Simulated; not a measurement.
# antimonene 3 layers, AA': dipole of the cell against applied field, fitted and tested on a withheld row

System: antimonene 3 layers, AA', 6 Sb in the cell. Cell as run: a = 4.066, b = 4.066, c = 31.010 Å, angles 90.0, 90.0, 120.0°, 6 atoms. From the study “3-layer antimonene (AA') in a perpendicular field”.

Method: plane-wave DFT, PBE-D3(BJ), built-in PAW; response to a field along the normal, atoms held. The program's warnings: xc potential rough in thin density. Semilocal functionals give gaps that are too small, and excitons are not included. Spin-orbit coupling is left out, which matters for the bands of elements this heavy.

Results; the value marked ? is withheld:

```csv
applied field (V/Å),dipole of the cell (e·Å)
-0.1,-0.1118
0,0.0000
0.1,0.1118
0.2,?
0.3,0.3361
```

**Question.** Fit the rows given and predict the dipole of the cell at applied field = 0.2 V/Å.

**Law.** In a weak field the induced dipole is proportional to the field, so the points should lie on a straight line whose intercept is the permanent dipole. In symbols, p = c0 + c1 F, with dipole of the cell in e·Å.

**Fit.** Least squares on 4 rows: the means are 0.075 for F and 0.084025 for the value; the sums about the means are Sxx = 0.0875 and Sxy = 0.0979825. So c1 = Sxy/Sxx = 1.1198 and c0 = 0.084025 − c1 × 0.075 = 4.0000e-5.

```csv
applied field (V/Å),computed,fit,computed − fit
-0.1,-0.1118,-0.11194,0.00014
0,0.0000,0.00004,-0.00004
0.1,0.1118,0.11202,-0.00022
0.3,0.3361,0.33598,0.00012
```

The slope, 1.12 e Å²/V, is the response of the cell; times 14.40 eV Å it is a polarisability volume α of 16.1 Å³. Over the cell's area of 14.32 Å², 4πα/A = 14.2 Å, which in a slab model is d (1 − 1/ε).

**Prediction.** At applied field = 0.2 V/Å the law predicts 0.22400 e·Å. The computed value is 0.2238 e·Å, 0.00020 below the prediction (0.1 % of it). The row lies between fitted rows, so this is an interpolation. The miss is 1.4 times the rms residual of the fit, 0.00014.

Measured cost of this study's runs, whether or not they are used above (PBE-D3(BJ), Sb, 6 atoms, k-mesh 12×12×1, cutoff 420 eV), all on 4 threads of Intel Xeon at 2.50GHz (Skylake/Cascade Lake), shared host:

| run | runs | wall time |
| --- | --- | --- |
| SCF, bands and DOS | 1 | 47 s |
| SCF and bands | 4 | 44 to 50 s each |

[Logs are printed without paths, hosts, clocks, repeated set-up lines and the standing remarks that a program may print on its own settings, such as how far it seeks lower states.]

[Hosts, paths, dates, database ids (printed as entryN), source tags and the programs' standing remarks are cut or masked in the printed files.]

[Maps of the electrostatic potential energy from the program leave out the sawtooth potential of an applied field or a dipole correction, so their vacuum need not be flat; planar profiles and work functions include it.]
